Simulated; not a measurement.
# CrGe2N4 bilayer (AA') in a perpendicular field, part 2 of 4

Aim: how the CrGe2N4 bilayer (AA') screens a field along its normal, and what the field does to its bands. A positive field points along +c.

Plane-wave DFT, PBE-D3(BJ), built-in PAW.

So far. Step 2 (Relaxation): The lattice constant a goes from 3.020 to 2.942 Å.

**3. Single point, field 0, start network**

A sawtooth potential applies the field, turning back in the middle of the vacuum. With the dipole correction the typed value is the field outside the slab. The induced dipole is small, so the SCF threshold is tight.

The cell differs from the one that the last finished run ended in (c 64.811 → 35.459 Å).

The input, input.yaml:

```yaml
crystal:
  lattice:
    - [2.9417097539, 0.0, 0.0]
    - [-1.470854877, 2.5475953775, 0.0]
    - [0.0, 0.0, 35.458763936]
  atoms:
    - { symbol: "N", position: [0.0, 0.0, 0.2538159541] }
    - { symbol: Ge, position: [0.3333333333, 0.6666666667, 0.2728236595] }
    - { symbol: "N", position: [0.3333333333, 0.6666666667, 0.3257869785] }
    - { symbol: Cr, position: [0.0, 0.0, 0.35741278] }
    - { symbol: "N", position: [0.3333333333, 0.6666666667, 0.3890245487] }
    - { symbol: Ge, position: [0.3333333333, 0.6666666667, 0.4419526303] }
    - { symbol: "N", position: [0.0, 0.0, 0.4607533931] }
    - { symbol: "N", position: [0.3333333333, 0.6666666667, 0.5392466069] }
    - { symbol: Ge, position: [0.0, 0.0, 0.5580473697] }
    - { symbol: "N", position: [0.0, 0.0, 0.6109754513] }
    - { symbol: Cr, position: [0.3333333333, 0.6666666667, 0.64258722] }
    - { symbol: "N", position: [0.0, 0.0, 0.6742130215] }
    - { symbol: Ge, position: [0.0, 0.0, 0.7271763405] }
    - { symbol: "N", position: [0.3333333333, 0.6666666667, 0.7461840459] }
kpoints:
  mp_grid: { grid: [18, 18, 1] }
  band_path:
    path: [[0, 0, 0], [0.5, 0, 0], [0.33333333, 0.33333333, 0], [0, 0, 0]]
    npoints: 16
hamiltonian:
  xc: pbe
  dispersion: d3bj
scf:
  occupations: { method: fermi_dirac, width: 0.02585 }
  convergence: { dr2_threshold: 1.0e-10 }
efield:
  axis: 3
  dipole_correction: true
  ramp_position: 0.97
  ramp_width: 0.06
  amplitude: 0
output:
  dos: { projected: true, e_range: [-6, 5] }
  bader: true
  write_potential: true
  write_density: true
  volumetric_format: npy
  elf: true
```

Started as:

```sh
dft run input.yaml --threads 4 --pin off --max-ram 12288MiB --backend cpu --events-out ev --progress --plain --runs-dir out
```

Numbers of over 12 decimals in the logs are rounded to 6 here.

The program printed:

```text
[...]
Crystal: 14 atoms, lattice volume = 265.738 Å³
Basis set: ecut = 420 eV, 5135 PW (Γ)
Bands: 76, of which v1, the nominal top of the filled ones, is band 62 counted from 1 (61 counted from 0)
Symmetry: 6 space group operations
k-points: 37 of 324 (time reversal used)
[...]
SCF iter   1: F=—  HF=-27011.164172 eV  |F-HF|=—  |Δ(HF+E_count)|=         —  Δρ=7.90e-3  dr2=4.15e-1  ethr=1.77e-3  p=0.000 e·Å  D=4.62e-14 V/Å  ΔV_dip=-0.00 eV  dr2_dipole=2.18e-8  V_vac-E_F(+/−)=5.04/5.04 eV  ⟨swp⟩=8.0  Hψ=11632  notcnv=0  defer=17
efield: sawtooth ramp at fractional position 0.9700 (set: `efield.ramp_position`, or a place that a band, a saddle search or an elastic batch's reference lends), width 0.0600; the density the first Hamiltonian is built on has a dipole p = 0.000 e·Å; the dipole correction subtracts the counter field D = 4.62e-14 V/Å, which shifts the + side's vacuum level by -0.00 eV against the − side's; the planar-averaged density in the ramp window peaks in size at 5.3e-5 e/Å³
[...]
SCF iter   2: F=—  HF=-27011.206385 eV  |F-HF|=—  |Δ(HF+E_count)|=   4.22e-2  Δρ=1.54e-2  dr2=8.74e-1  ethr=3.35e-4  p=0.000 e·Å  D=2.46e-5 V/Å  ΔV_dip=-0.00 eV  dr2_dipole=4.24e-7  V_vac-E_F(+/−)=5.69/5.69 eV  ⟨swp⟩=2.8  Hψ=5850  notcnv=0  defer=240
[...]
SCF iter  16: F=-27011.129106 eV  HF=-27011.129106 eV  |F-HF|=1.93e-10  |Δ(HF+E_count)|=  2.91e-11  Δρ=1.09e-7  dr2=6.05e-11  ethr=1.00e-12  p=0.000 e·Å  D=2.25e-7 V/Å  ΔV_dip=-0.00 eV  dr2_dipole=1.75e-11  V_vac-E_F(+/−)=5.72/5.72 eV  ⟨swp⟩=12.4  Hψ=8820  notcnv=0
SCF 1 converged in 16 iterations: F = -27011.129106 eV  dr2 = 6.05e-11
[...]
NSCF: frozen V_eff on 49 k-points
efield: sawtooth ramp at fractional position 0.9700 (kept from the solve that this one continues, or follows in the run), width 0.0600; the density the first Hamiltonian is built on has a dipole p = 0.000 e·Å; the dipole correction subtracts the counter field D = 2.25e-7 V/Å, which shifts the + side's vacuum level by -0.00 eV against the − side's; the planar-averaged density in the ramp window peaks in size at 3.6e-5 e/Å³
[...]
SCF converged after 16 iterations
Free energy (F): -27011.129106 eV
[...]
Internal energy: -27011.128547 eV  (E = F + TS)
E sigma→0 (E₀):  -27011.128827 eV
Entropy (-TS):   -0.000558 eV (-0.040 meV/atom)
Fermi energy:    4.243054 eV
Dipole field:    D = -0.000005 V/Å  (p = -0.000007 e·Å, saw-weighted, corrected)
Work function:   Φ+ = 5.7175 eV   Φ− = 5.7173 eV
Levels:          The Fermi level and band energies are counted from a zero that moves with the ramp; work functions are not
[...]
--- Band table (eV; the first three rows and the last of 37) ---
  k-point 0: bands = [... 58 lower, 2.3834, 2.8895, 4.0409, 4.1801, 6.0188, 6.0188, 6.0190, 6.0190, ... 10 higher]
  k-point 1: bands = [... 58 lower, 2.5197, 2.9289, 4.0581, 4.1658, 5.9170, 5.9338, 6.0723, 6.0725, ... 10 higher]
  k-point 2: bands = [... 58 lower, 2.6262, 2.9350, 4.0091, 4.0599, 5.7532, 5.7924, 5.8651, 5.9601, ... 10 higher]
  k-point 36: bands = [... 58 lower, 2.2756, 2.2756, 3.3768, 3.3786, 4.3091, 4.3092, 5.5915, 5.5915, ... 10 higher]
--- Bader charges: 14 sites ---
  site symbol  charge [e]  shift [e]
     0      N     -1.4787     0.0177
     1     Ge      1.9852     0.0226
     2      N     -1.2858     0.0051
     3     Cr      1.5591     0.0004
     4      N     -1.2874     0.0052
     5     Ge      1.9921     0.0228
     6      N     -1.4844     0.0179
     7      N     -1.4843     0.0179
     8     Ge      1.9921     0.0228
     9      N     -1.2874     0.0052
    10     Cr      1.5591     0.0004
    11      N     -1.2858     0.0051
    12     Ge      1.9852     0.0226
    13      N     -1.4788     0.0177
  estimated error of the sums over rays = 5.9e-4 e
```

It took 87 s on 4 threads of Arm Neoverse V1, shared host; peak memory 1.3 GiB.

Numbers from this step:

| Item | Value |
| --- | --- |
| energy at zero smearing | -27011.1288 eV |
| dipole along the normal | -6.83e-6 e·Å |
| gap along the path | 0.1291 eV |
| smallest direct gap along the path | 0.9306 eV |
| ionisation energy, upper face | 5.780 eV |
| electron affinity, upper face | 5.651 eV |
| gap, the smaller of path and mesh | 0.1291 eV |

Running mean over a fixed 2.5 Å (it still follows the layers) of the planar mean; the ramp of the sawtooth is left out. The electron's electrostatic potential energy less the Fermi level by z:

```tsv
z (Å)	electron's electrostatic potential energy less the Fermi level (eV)
4	5.72
5	5.72
6	5.71
7	5.38
8	-0.124
9	-7.76
10	-9.15
11	-6.45
12	-8.31
13	-9.48
14	-6.44
15	-8.40
16	-9.03
17	-3.46
18	-0.243
19	-7.21
20	-9.33
21	-6.67
22	-7.90
23	-9.71
24	-6.60
25	-7.96
26	-9.20
27	-4.11
28	4.05
29	5.66
30	5.72
31	5.72
32	5.72
```

The density of states has structure finer than the step of the table below, so its rows give means over 0.25 eV, whole bins alone (the curve runs from -6 to 2.05 eV). Peaks (eV: height): -5.010: 13.3, -3.270: 16.3, -2.970: 14.8, -2.720: 15.8, -2.580: 15.1, -1.070: 33.9, 1.140: 14.6.

The density of states by energy, zero at the Fermi level of the run, which the smearing sets inside the gap; means over each step:

```tsv
energy (eV)	density of states (states/eV a cell)
-5.75	4.33
-5.50	8.01
-5.25	7.78
-5.00	9.85
-4.75	6.97
-4.50	5.66
-4.25	7.20
-4.00	6.43
-3.75	7.70
-3.50	7.53
-3.25	12.9
-3.00	12.6
-2.75	12.3
-2.50	10.4
-2.25	6.23
-2.00	3.69
-1.75	2.48
-1.50	1.30
-1.25	0.840
-1.00	12.5
-0.75	1.68
-0.50	1.17
-0.25	1.08
0.00	0.434
0.25	1.74
0.50	2.95
0.75	4.48
1.00	7.50
1.25	8.64
1.50	8.06
1.75	6.70
```

Projected DOS per atom over height of the atomic layer and energy from the Fermi level. Layers: N Ge N Cr N Ge N N Ge N Cr N Ge N from below.

Ten even steps from '0' (0.00 states/eV) to '9' (3.59 states/eV), each cell a mean:
```
00151000015100
00151000015100
00181000018100
00050000005000
00030000003000
00000000000000
00010000001000
00010000001000
00090000009000
00000000000000
00000000000000
20101022010102
30222022022203
30323022032303
20323022032302
10222011022201
10111011011101
10111011011101
20000022000002
10222022022201
10212011021201
00101000010100
```
Columns: height of the atomic layer (Å) from 9 to 26.5 (not evenly spaced); rows upwards: energy from the Fermi level (eV) from -5.96 to 2.05.

The electronic bands at the labelled points (eV, zero at the Fermi level of the run, which the smearing sets inside the gap):

```tsv
point	band 59	band 60	band 61	band 62	band 63	band 64	band 65	band 66
Γ	-1.86	-1.35	-0.20	-0.06	1.78	1.78	1.78	1.78
halfway	-1.90	-1.73	-0.80	-0.80	1.28	1.34	1.40	1.40
M	-2.40	-2.40	-1.06	-1.04	0.69	0.69	0.74	0.74
halfway	-2.30	-2.20	-1.02	-1.01	0.36	0.36	1.07	1.08
K	-1.97	-1.97	-0.87	-0.86	0.07	0.07	1.35	1.35
halfway	-1.97	-1.86	-0.96	-0.96	1.14	1.14	1.29	1.31
Γ	-1.86	-1.35	-0.20	-0.06	1.78	1.78	1.78	1.78
```

ELF in the ca plane at fractional y = 0.667, with atoms of Ge and N and Cr within 0.2 Å of it. It is the smooth field of the valence electrons, not physical close to the nuclei.

Values, 5 rows by 16 columns, each cell a mean:
```
0.00 0.00 0.00 0.14 0.58 0.58 0.16 0.14 0.14 0.13 0.11 0.31 0.65 0.30 0.08 0.26
0.00 0.00 0.00 0.08 0.43 0.47 0.24 0.48 0.22 0.37 0.37 0.30 0.53 0.20 0.31 0.52
0.00 0.00 0.00 0.01 0.15 0.15 0.36 0.67 0.46 0.62 0.67 0.17 0.20 0.07 0.74 0.65
0.00 0.00 0.00 0.01 0.12 0.09 0.36 0.53 0.47 0.54 0.64 0.13 0.16 0.07 0.79 0.50
0.00 0.00 0.00 0.05 0.31 0.36 0.30 0.67 0.32 0.54 0.54 0.27 0.41 0.13 0.49 0.67
```
Columns run along c (16.0 Å, from fractional 0.12 to 0.57 of the cell), rows up along a (2.9 Å). Atoms in or near the plane, at fractional coordinates: Ge at (0.27, 0.33), N at (0.33, 0.33), N at (0.39, 0.33), Ge at (0.44, 0.33), N at (0.54, 0.33).

Valence density in the ca plane at fractional y = 0.667, with atoms of Ge and N and Cr within 0.2 Å of it. It is the smooth field of the valence electrons, not physical close to the nuclei.

Ten steps, logarithmic in the rise over the least value, from '0' (0 e/Å³) to '9' (35 e/Å³), each cell a mean:
```
00011221000001111111111111111111111000000000
00011221000001111111121111111111111000000000
11112211000011221101111221111001222100000000
32235321000123331000113553110001233310000000
43379721000135532000015786210001345420000000
43379721000145542000015886210001345420000000
32245421000124431000013564110001234310000000
11112211000012221100111221111001222100000000
```
Columns run along c (16.0 Å, from fractional 0.40 to 0.85 of the cell), rows up along a (2.9 Å). Atoms in or near the plane, at fractional coordinates: Ge at (0.44, 0.33), N at (0.54, 0.33), Cr at (0.64, 0.33), N at (0.75, 0.33).

Electrostatic potential energy in the ca plane at fractional y = 0.667, with atoms of Ge and N and Cr within 0.2 Å of it. With pseudopotentials it is smooth inside the atoms' cores, unlike the true potential.

Ten even steps from '0' (-42 eV) to '9' (10 eV), each cell a mean:
```
99888889999998755789888888889876568999999999
99888889999998655789888888889876568999999999
98866688999998767889987667899887678999999999
68632368999974368899984213799988743699999999
26410147999940038999972001589998500289999999
16410147999940038999972001589998500289999999
57532358999973368899984113789988732699999999
98765678999998777889987657899987778999999999
```
Columns run along c (16.0 Å, from fractional 0.40 to 0.85 of the cell; values clipped at the 3rd and 97th percentile), rows up along a (2.9 Å). Atoms in or near the plane, at fractional coordinates: Ge at (0.44, 0.33), N at (0.54, 0.33), Cr at (0.64, 0.33), N at (0.75, 0.33).

The gap is 0.13 eV, with the valence edge 5.78 eV and the conduction edge 5.65 eV under the upper vacuum level.

**4. Single point, field 0.1 V/Å**

Changes to input.yaml since step 3:

```diff
@@ -34,8 +34,6 @@
   dipole_correction: true
-  ramp_position: 0.97
-  ramp_width: 0.06
-  amplitude: 0
+  ramp_position: 0.9552
+  ramp_width: 0.0897
+  amplitude: 0.1
 output:
-  dos: { projected: true, e_range: [-6, 5] }
-  bader: true
   write_potential: true
@@ -43,2 +41 @@
   volumetric_format: npy
-  elf: true
```

The program printed:

```text
[...]
Crystal: 14 atoms, lattice volume = 265.738 Å³
Basis set: ecut = 420 eV, 5135 PW (Γ)
Bands: 76, of which v1, the nominal top of the filled ones, is band 62 counted from 1 (61 counted from 0)
Symmetry: 6 space group operations
k-points: 37 of 324 (time reversal used)
[...]
k-point 0: bands = [... 58 lower, 2.3803, 2.8925, 4.0330, 4.1884, 5.9851, 5.9851, 6.0530, 6.0530, ... 10 higher]
  k-point 1: bands = [... 58 lower, 2.5160, 2.9325, 4.0483, 4.1761, 5.8902, 5.9600, 6.0386, 6.0701, ... 10 higher]
  k-point 2: bands = [... 58 lower, 2.6212, 2.9398, 3.9921, 4.0773, 5.7348, 5.8027, 5.8627, 5.9708, ... 10 higher]
  k-point 36: bands = [... 58 lower, 2.2315, 2.3212, 3.3442, 3.4117, 4.2769, 4.3421, 5.5575, 5.6258, ... 10 higher]
[key lines of the parts left out:]
SCF converged after 24 iterations
Free energy (F): -27011.132773 eV
Fermi energy:    4.240722 eV
Dipole field:    D = 0.050041 V/Å  (p = 0.073489 e·Å, saw-weighted, corrected)
```

Run time: 76 s. Hardware: 4 threads; peak memory 1.2 GiB; 5 min of CPU time.

The dipole is 0.0735 e·Å, and the gap 0.088 eV.

**5. Atoms held, field -0.1 V/Å**

Changes to input.yaml since step 4:

```diff
@@ -36,3 +36,3 @@
   ramp_width: 0.0897
-  amplitude: 0.1
+  amplitude: -0.1
 output:
```

The program printed:

```text
[...]
Crystal: 14 atoms, lattice volume = 265.738 Å³
Basis set: ecut = 420 eV, 5135 PW (Γ)
Bands: 76, of which v1, the nominal top of the filled ones, is band 62 counted from 1 (61 counted from 0)
Symmetry: 6 space group operations
k-points: 37 of 324 (time reversal used)
[...]
k-point 0: bands = [... 58 lower, 2.3804, 2.8926, 4.0332, 4.1886, 5.9852, 5.9852, 6.0532, 6.0532, ... 10 higher]
  k-point 1: bands = [... 58 lower, 2.5162, 2.9327, 4.0484, 4.1763, 5.8904, 5.9602, 6.0388, 6.0703, ... 10 higher]
  k-point 2: bands = [... 58 lower, 2.6214, 2.9400, 3.9922, 4.0775, 5.7350, 5.8029, 5.8628, 5.9710, ... 10 higher]
  k-point 36: bands = [... 58 lower, 2.2316, 2.3214, 3.3444, 3.4118, 4.2771, 4.3423, 5.5577, 5.6260, ... 10 higher]
[key lines of the parts left out:]
SCF converged after 24 iterations
Free energy (F): -27011.132773 eV
Fermi energy:    4.240902 eV
Dipole field:    D = -0.050040 V/Å  (p = -0.073488 e·Å, saw-weighted, corrected)
```

Wall time 75 s (4 threads); peak memory 1.2 GiB; 4.9 min of CPU time.

The dipole is -0.0735 e·Å, and the gap 0.088 eV.

**6. Atoms held, field 0.2 V/Å**

Changes to input.yaml since step 5:

```diff
@@ -36,3 +36,3 @@
   ramp_width: 0.0897
-  amplitude: -0.1
+  amplitude: 0.2
 output:
```

The program printed:

```text
[...]
Crystal: 14 atoms, lattice volume = 265.738 Å³
Basis set: ecut = 420 eV, 5135 PW (Γ)
Bands: 76, of which v1, the nominal top of the filled ones, is band 62 counted from 1 (61 counted from 0)
Symmetry: 6 space group operations
k-points: 37 of 324 (time reversal used)
[...]
k-point 0: bands = [... 58 lower, 2.3737, 2.8986, 4.0202, 4.2021, 5.9625, 5.9625, 6.0762, 6.0762, ... 10 higher]
  k-point 1: bands = [... 58 lower, 2.5083, 2.9400, 4.0333, 4.1920, 5.8670, 5.9811, 6.0159, 6.0509, ... 10 higher]
  k-point 2: bands = [... 58 lower, 2.6114, 2.9494, 3.9721, 4.0982, 5.7131, 5.8027, 5.8677, 5.9877, ... 10 higher]
  k-point 36: bands = [... 58 lower, 2.1986, 2.3583, 3.3220, 3.4348, 4.2562, 4.3641, 5.5348, 5.6494, ... 10 higher]
[key lines of the parts left out:]
SCF converged after 21 iterations
Free energy (F): -27011.143837 eV
Fermi energy:    4.240178 eV
Dipole field:    D = 0.100735 V/Å  (p = 0.147935 e·Å, saw-weighted, corrected)
```

Run time: 73 s. Hardware: 4 threads; peak memory 1.2 GiB; 4.8 min of CPU time.

The dipole is 0.148 e·Å, and the gap 0.054 eV.

**7. Atoms held, field -0.2 V/Å**

Changes to input.yaml since step 6:

```diff
@@ -36,3 +36,3 @@
   ramp_width: 0.0897
-  amplitude: 0.2
+  amplitude: -0.2
 output:
```

The program printed:

```text
[...]
Crystal: 14 atoms, lattice volume = 265.738 Å³
Basis set: ecut = 420 eV, 5135 PW (Γ)
Bands: 76, of which v1, the nominal top of the filled ones, is band 62 counted from 1 (61 counted from 0)
Symmetry: 6 space group operations
k-points: 37 of 324 (time reversal used)
[...]
k-point 0: bands = [... 58 lower, 2.3740, 2.8990, 4.0205, 4.2024, 5.9628, 5.9628, 6.0766, 6.0766, ... 10 higher]
  k-point 1: bands = [... 58 lower, 2.5087, 2.9404, 4.0336, 4.1924, 5.8674, 5.9815, 6.0163, 6.0512, ... 10 higher]
  k-point 2: bands = [... 58 lower, 2.6117, 2.9498, 3.9725, 4.0986, 5.7134, 5.8030, 5.8681, 5.9880, ... 10 higher]
  k-point 36: bands = [... 58 lower, 2.1989, 2.3587, 3.3224, 3.4352, 4.2565, 4.3645, 5.5352, 5.6497, ... 10 higher]
[key lines of the parts left out:]
SCF converged after 22 iterations
Free energy (F): -27011.143838 eV
Fermi energy:    4.240533 eV
Dipole field:    D = -0.100734 V/Å  (p = -0.147934 e·Å, saw-weighted, corrected)
```

The job ended after 75 s (4 threads; peak memory 1.2 GiB; 4.9 min of CPU time).

The dipole is -0.148 e·Å, and the gap 0.054 eV.

**8. Atoms held, field 0.35 V/Å**

Changes to input.yaml since step 7:

```diff
@@ -34,6 +34,8 @@
   dipole_correction: true
-  ramp_position: 0.9552
-  ramp_width: 0.0897
-  amplitude: -0.2
+  ramp_position: 0.9386
+  ramp_width: 0.1227
+  amplitude: 0.35
 output:
+  dos: { projected: true, e_range: [-6, 5] }
+  bader: true
   write_potential: true
@@ -41 +43,2 @@
   volumetric_format: npy
+  elf: true
```

The program printed:

```text
[...]
Crystal: 14 atoms, lattice volume = 265.738 Å³
Basis set: ecut = 420 eV, 5135 PW (Γ)
Bands: 76, of which v1, the nominal top of the filled ones, is band 62 counted from 1 (61 counted from 0)
Symmetry: 6 space group operations
k-points: 37 of 324 (time reversal used)
[...]
2      N     -1.2878     0.0051
     3     Cr      1.5581     0.0004
     4      N     -1.2870     0.0052
     5     Ge      1.9922     0.0228
     6      N     -1.4826     0.0179
     7      N     -1.4860     0.0179
     8     Ge      1.9920     0.0228
     9      N     -1.2879     0.0052
    10     Cr      1.5599     0.0004
    11      N     -1.2839     0.0051
    12     Ge      1.9856     0.0227
    13      N     -1.4677     0.0177
  estimated error of the sums over rays = 5.9e-4 e
[key lines of the parts left out:]
SCF converged after 21 iterations
Free energy (F): -27011.174472 eV
Fermi energy:    4.242750 eV
Dipole field:    D = 0.177493 V/Å  (p = 0.260659 e·Å, saw-weighted, corrected)
```

It took 1.8 min on 4 threads; peak memory 1.3 GiB.

The dipole is 0.261 e·Å.

**9. Response, atoms held**

This step: plane-wave DFT, PBE-D3(BJ), built-in PAW; response to a field along the normal, atoms held.

The dipoles give the slope, and the difference of two potentials shows where the field is screened.

Numbers from this step:

```
equivalent conductor thickness p/(ε₀AE) : 17.74 Å
distance between the outer atoms        : 17.46 Å
```

Dipole of the cell against applied field:

```tsv
applied field (V/Å)	dipole of the cell (e·Å)
-0.200	-0.148
-0.100	-0.0735
0.000	-6.8e-6
0.100	0.0735
0.200	0.148
0.350	0.261
```

Local field over the applied field, running mean. From the potentials at -0.1 and 0.1 V/Å; running mean over 2.5 Å. Local field over applied field against z:

```tsv
z (Å)	local field over applied field
5	0.999
6	0.985
7	0.881
8	0.579
9	0.259
10	0.135
11	0.115
12	0.0629
13	0.0292
14	0.0394
15	0.0444
16	0.0661
17	0.129
18	0.148
19	0.0920
20	0.0482
21	0.0426
22	0.0341
23	0.0423
24	0.0985
25	0.124
26	0.176
27	0.415
28	0.758
29	0.959
30	0.996
31	1.000
```

The induced electron density oscillates, so the rows of the table below give means over windows of 1 Å about each position, cut where the curve ends. Its first 14 maxima inside the range that stand out by 2 % of the span (Å: e/Å³ per V/Å): 8.3: 0.00392, 9.3: 0.00167, 10.6: 0.001, 11.7: 0.00174, 12.7: 8.9e-4, 13.3: 3.1e-4, 14.2: 1.3e-4, 15.5: 6.4e-4, 16.4: -2.1e-4, 18.5: 0.00117, 19.4: 5.7e-4, 20.8: 3.7e-4, 21.7: 6.3e-4, 22.5: 2.6e-4. Its first 14 minima: 8.9: 6.3e-4, 9.9: -0.00191, 11.2: -4.0e-4, 12.3: -8.7e-4, 13.0: -2.6e-4, 13.7: -6.3e-4, 14.6: -3.7e-4, 16.1: -5.7e-4, 17.0: -0.00117, 19.1: 2.1e-4, 19.9: -6.4e-4, 21.3: -1.3e-4, 22.2: -3.1e-4, 22.8: -8.9e-4.

Electrons, planar mean, per unit field. The induced electron density by z; means over each step:

```tsv
z (Å)	induced electron density (e/Å³ per V/Å)
5	6.3e-6
6	7.5e-5
7	7.1e-4
8	0.00306
9	0.00142
10	-8.1e-4
11	4.8e-4
12	3.0e-4
13	2.1e-4
14	-1.8e-4
15	6.2e-5
16	-1.4e-4
17	-8.6e-4
18	4.9e-4
19	5.8e-4
20	-2.8e-4
21	1.6e-4
22	1.4e-4
23	3.0e-5
24	-6.2e-4
25	-4.2e-5
26	-1.7e-4
27	-0.00273
28	-0.00165
29	-2.2e-4
30	-2.0e-5
31	-2.1e-6
```

The smaller of the gaps on the path and on the k-mesh, counted as 0 under 0.03 eV. Gap against applied field:

```tsv
applied field (V/Å)	gap (eV)
-0.200	0.0541
-0.100	0.0885
0.000	0.129
0.100	0.0885
0.200	0.0541
0.350	0
```

By hand: between -0.1 and 0.1 V/Å the dipole changes by 0.1470 e·Å, a slope of 0.7349 e·Å²/V. A perfect conductor of thickness t has p = ε₀AEt, so t = 180.95 × 0.7349 / 7.494 = 17.74 Å (e/ε₀ = 180.95 V·Å, A in Å²).

The induced dipole is that of a conductor 17.74 Å thick.

(Continued in part 3 of 4.)

[Logs are printed without paths, hosts, clocks, repeated set-up lines and the standing remarks that a program may print on its own settings, such as how far it seeks lower states.]

[Hosts, paths, dates, database ids (printed as entryN), source tags and the programs' standing remarks are cut or masked in the printed files.]

[Maps of the electrostatic potential energy from the program leave out the sawtooth potential of an applied field or a dipole correction, so their vacuum need not be flat; planar profiles and work functions include it.]

[The density of states shown here was stored with 400 of the rows of the run's finer table, so its peaks can read low, often by over a quarter, or be missed, and its means over a window can be off by a tenth or more.]
